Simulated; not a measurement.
# Calculated records

**HfGe (model cell, started as NiAs type): the cell at rest**

Symmetry: P6_3/mmc, No. 194, hexagonal system. The conventional cell has a = 3.761 Å, b = 3.761 Å, c = 6.609 Å, α = 90.00°, β = 90.00°, γ = 120.00°. Nearest to Hf lie 6 Ge at 2.73 Å. Nearest to Ge lie 6 Hf at 2.73 Å. Farther neighbours are not listed.

```yaml
method: DFT PBEsol, scalar-relativistic, plane waves, PAW
program: unnamed code
settings_of_one_run: cutoff 420 eV, 12×12×6 k-mesh, Methfessel-Paxton occupations, smearing width 0.15 eV
cost: 4 runs, 2.1 min in all on 4 threads of Arm Neoverse N1, shared host (the runs of this entry)
notes: The structure was built from a prototype and need not be the compound’s stable phase. Spin-orbit coupling is left out, which can matter for the heavy elements here. The starting cell was built on a prototype and not taken from a measurement, so the phase need not exist.
space_group_after_relaxation_within_0p01_a: P6_3/mmc
lattice_constant_a: 3.761 Å
lattice_constant_b: 3.761 Å
lattice_constant_c: 6.609 Å
volume_per_atom: 20.2 Å³
```

The forces vanish by symmetry and the pressure is -0.003 GPa, within the tolerances set. The cell now holds 20.25 Å³/atom. The relaxation keeps the symmetry of its start, so it says nothing on stability against lower symmetry.

[Logs are printed without paths, hosts, clocks, repeated set-up lines and the standing remarks that a program may print on its own settings, such as how far it seeks lower states.]

[Hosts, paths, dates, database ids (printed as entryN), source tags and the programs' standing remarks are cut or masked in the printed files.]
